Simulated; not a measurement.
**Kohn anomalies in Ag-Au-Ag stack of (111) layers**

Does Ag-Au-Ag stack of (111) layers have a Kohn anomaly or a soft branch that a wide smearing hides? The first relaxation steps of the session are not shown, so no cell shown is the starting entry, unless a step says so.

Main program and level: unnamed code; DFT PBE, scalar-relativistic, plane waves, PAW; PAW set soft_1.

This is a report of a sequence of runs, with most program output left out.

### 1. The cell after earlier relaxation steps

The cell holds 3 atoms: 2 Ag and 1 Au. Its edges and angles: a = 2.851 Å, b = 2.851 Å, c = 33.222 Å, α = 90.0°, β = 90.0°, γ = 120.0°. Vacuum lies along c.

### 2. Relaxing tightly for phonons

Residual forces and stress shift phonon frequencies, so the cell is relaxed again, with tight thresholds and the mesh and smearing of this input. Earlier relaxation steps are not shown.

input.yaml

```yaml
crystal:
  lattice:
    - [2.8506418177, 0.0, 0.0]
    - [-1.4253209089, 2.4687282312, 0.0]
    - [0.0, 0.0, 33.22235726]
  atoms:
    - { symbol: Ag, position: [0.0, 0.0, 0.1601576576] }
    - { symbol: Au, position: [0.3333333333, 0.6666666667, 0.2364549252] }
    - { symbol: Ag, position: [0.6666666667, 0.3333333333, 0.3127521928] }
  periodic: [true, true, false]
kpoints:
  mp_grid: { grid: [12, 12, 1] }
hamiltonian:
  xc: pbe
  pseudopotentials: { kind: paw, paw: { folder: soft_1 } }
scf:
  occupations: { method: methfessel_paxton, width: 0.2 }
output:
  forces: true
  stress: true
  eigenvalues: true
  write_density: true
  write_potential: true
  elf: true
  volumetric_format: npy
relax:
  adjacent_minimum: "off"
  f_tol: 0.001
  max_steps: 60
  cell: { stress_2d_tol: 0.002 }
```

The run is started by

```console
$ dft run input.yaml --threads 4 --pin off --max-ram 12288MiB --backend cpu --events-out ev --progress --plain --runs-dir out
```

Elapsed: 17 s, on 4 threads of Intel Xeon Platinum 8375C at 2.90GHz (Ice Lake), shared host; peak memory 0.88 GiB; 62 s of CPU time.

Little changed from the start: no atom moved by 0.005 Å and no cell edge by 0.1 %.

Numbers from this step:

```
metallic on mesh  : yes
gap on the k-mesh : 0 eV
```

Valence density in the ca plane at fractional y = 0.000, with atoms of Ag within 0.2 Å of it. It is the smooth field of the valence electrons, not physical close to the nuclei.

Values in e/Å³, 5 rows by 16 columns, each cell a mean:
```
 0  0  0  0  1 10  1  0  0  0  0  0  0  0  0  0
 0  0  0  0  0  1  0  1  1  0  1  0  0  0  0  0
 0  0  0  0  0  0  0  1  1  0  1  0  0  0  0  0
 0  0  0  0  0  2  0  0  0  0  0  0  0  0  0  0
 0  0  0  0  2 14  1  0  0  0  0  0  0  0  0  0
```
Columns run along c (16.0 Å, from fractional 0.00 to 0.48 of the cell), rows up along a (2.9 Å). Atoms in or near the plane, at fractional coordinates: Ag at (0.16, 0.00).

ELF in the ca plane at fractional y = 0.000, with atoms of Ag within 0.2 Å of it. It is the smooth field of the valence electrons, not physical close to the nuclei.

Ten even steps from '0' (0.00) to '9' (0.75), each cell a mean:
```
00000000011246886322222211122222210000000000
00000000011235664212333321122222210000000000
00000000011222332223444422223332211000000000
00000000001222222223455432234432211000000000
00000000011222222223455432234432211000000000
00000000011224443212344321123322211000000000
00000000011245775322233221122222210000000000
00000000011246996422222211122222210000000000
```
Columns run along c (16.0 Å, from fractional 0.00 to 0.48 of the cell), rows up along a (2.9 Å). Atoms in or near the plane, at fractional coordinates: Ag at (0.16, 0.00).

Electrostatic potential energy in the ca plane at fractional y = 0.000, with atoms of Ag within 0.2 Å of it. With pseudopotentials it is smooth inside the atoms' cores, unlike the true potential.

Values in eV, 5 rows by 16 columns, each cell a mean:
```
  0   0   0  -1 -16 -26 -13  -4  -4  -2  -4  -2   0   0   0   0
  0   0   0   0  -5 -17  -5 -13 -13  -4 -16  -4   0   0   0   0
  0   0   0   0  -2  -5  -3 -18 -18  -6 -23  -6   0   0   0   0
  0   0   0  -1  -9 -25  -7  -9  -9  -4 -10  -3   0   0   0   0
  0   0   0  -1 -17 -21 -14  -3  -3  -2  -3  -2   0   0   0   0
```
Columns run along c (16.0 Å, from fractional 0.00 to 0.48 of the cell; values clipped at the 3rd and 97th percentile), rows up along a (2.9 Å). Atoms in or near the plane, at fractional coordinates: Ag at (0.16, 0.00).

### 3. Phonons along a line: Fermi–Dirac smearing of 0.1 eV

The smearing blurs the Fermi surface that screens the phonons; a Fermi–Dirac width is an electronic temperature.

input.yaml

```yaml
crystal:
  lattice:
    - [2.8502389903, 0.0, 0.0]
    - [-1.4251194952, 2.4683793725, 0.0]
    - [0.0, 0.0, 33.22235726]
  atoms:
    - { symbol: Ag, position: [0.0, 0.0, 0.1601186718] }
    - { symbol: Au, position: [0.3333333333, 0.6666666667, 0.2364549252] }
    - { symbol: Ag, position: [0.6666666667, 0.3333333333, 0.3127911786] }
  periodic: [true, true, false]
kpoints:
  mp_grid: { grid: [18, 18, 1] }
hamiltonian:
  xc: pbe
  pseudopotentials: { kind: paw, paw: { folder: soft_1 } }
scf:
  occupations: { method: fermi_dirac, width: 0.1 }
output:
  eigenvalues: true
phonons:
  method: dfpt
  qpoints:
    - [0, 0, 0]
    - [0.166666667, 0.0, 0.0]
    - [0.333333333, 0.0, 0.0]
    - [0.5, 0.0, 0.0]
```

The job ended after 17 min (4 threads; peak memory 4.8 GiB).

Each wavevector solved by linear response. The frequency by |q| along the line; 7 of 9 lines:

| \|q\| along the line (Å⁻¹) | mode 1 (cm⁻¹) | mode 2 (cm⁻¹) | mode 3 (cm⁻¹) | mode 4 (cm⁻¹) | mode 5 (cm⁻¹) | mode 6 (cm⁻¹) | mode 7 (cm⁻¹) |
| --- | --- | --- | --- | --- | --- | --- | --- |
| 0.000 | 0 | 0 | 0 | 25.1 | 25.1 | 37.4 | 37.4 |
| 0.424 | 16.8 | 36.8 | 49.1 | 51.9 | 55.6 | 76.4 | 84.3 |
| 0.849 | 35.2 | 54.5 | 62.0 | 73.6 | 82.0 | 83.2 | 129 |
| 1.273 | 45.9 | 54.6 | 68.8 | 72.2 | 93.3 | 94.3 | 148 |

### 4. Wavevectors along a line: Fermi–Dirac smearing of 0.25 eV

Each wavevector is solved by itself, so no interpolation smooths a dip of the branch.

Edit input.yaml of step 3 so:

```diff
@@ -16,3 +16,3 @@
 scf:
-  occupations: { method: fermi_dirac, width: 0.1 }
+  occupations: { method: fermi_dirac, width: 0.25 }
 output:
```

Wider smearing eases the sum over k-points of a metal but moves the result away from its zero-temperature value.

It took 13 min on 4 threads; peak memory 5.1 GiB; 52 min of CPU time.

Each wavevector solved by linear response. Frequency against |q| along the line; 7 of 9 lines:

| \|q\| along the line (Å⁻¹) | mode 1 (cm⁻¹) | mode 2 (cm⁻¹) | mode 3 (cm⁻¹) | mode 4 (cm⁻¹) | mode 5 (cm⁻¹) | mode 6 (cm⁻¹) | mode 7 (cm⁻¹) |
| --- | --- | --- | --- | --- | --- | --- | --- |
| 0.000 | 0 | 0 | 0 | 25 | 25 | 37.3 | 37.3 |
| 0.424 | 17.4 | 36.9 | 49.8 | 51.8 | 55.6 | 77.2 | 84.2 |
| 0.849 | 35.6 | 55.5 | 62.5 | 74.0 | 81.8 | 83.2 | 129 |
| 1.273 | 46.1 | 55.9 | 69.0 | 72.8 | 93.1 | 94.4 | 149 |

Against step 3 (now smearing width 0.25 eV), the free energy moves by -27.9 meV an atom.

### 5. The lowest branch at each setting

Table of lowest frequency by |q| along the line:

| \|q\| along the line (Å⁻¹) | fermi dirac 0.1 eV, k 18x18x1 (cm⁻¹) | fermi dirac 0.25 eV, k 18x18x1 (cm⁻¹) |
| --- | --- | --- |
| 0.000 | 0 | 0 |
| 0.424 | 16.8 | 17.4 |
| 0.849 | 35.2 | 35.6 |
| 1.273 | 45.9 | 46.1 |

### 6. What came out

| Quantity | Value |
| --- | --- |
| phonon run of the rows without a label of their own | PBE, k 18×18×1 |
| lowest branch at the last solved point, Fermi–Dirac 0.1 eV | 45.9 cm⁻¹ at \|q\| = 1.27 Å⁻¹ |
| lowest branch at the last solved point, Fermi–Dirac 0.25 eV | 46.1 cm⁻¹ at \|q\| = 1.27 Å⁻¹ |

What this shows: No branch softens by more than 4 % of the top frequency as the smearing narrows, so no anomaly that hangs on the smearing shows at these points. The line holds 4 wavevectors, so a narrow dip between them would be missed. Between Fermi–Dirac 0.25 eV and Fermi–Dirac 0.1 eV the largest change, with modes counted by rank of frequency, is in mode 2 at |q| = 1.27 Å⁻¹, from 55.9 to 54.6 cm⁻¹; the branches hardly feel the smearing. Where branches cross, a count by rank can hide a softening. At the narrowest width the k mesh may not resolve the Fermi surface, so part of the change can be mesh noise. Spin–orbit coupling, left out here, matters for Au. The structure was built by hand as an ordered model, and its stability against other phases was not tested.

[Logs are printed without paths, hosts, clocks, repeated set-up lines and the standing remarks that a program may print on its own settings, such as how far it seeks lower states.]

[Hosts, paths, dates, database ids (printed as entryN), source tags and the programs' standing remarks are cut or masked in the printed files.]
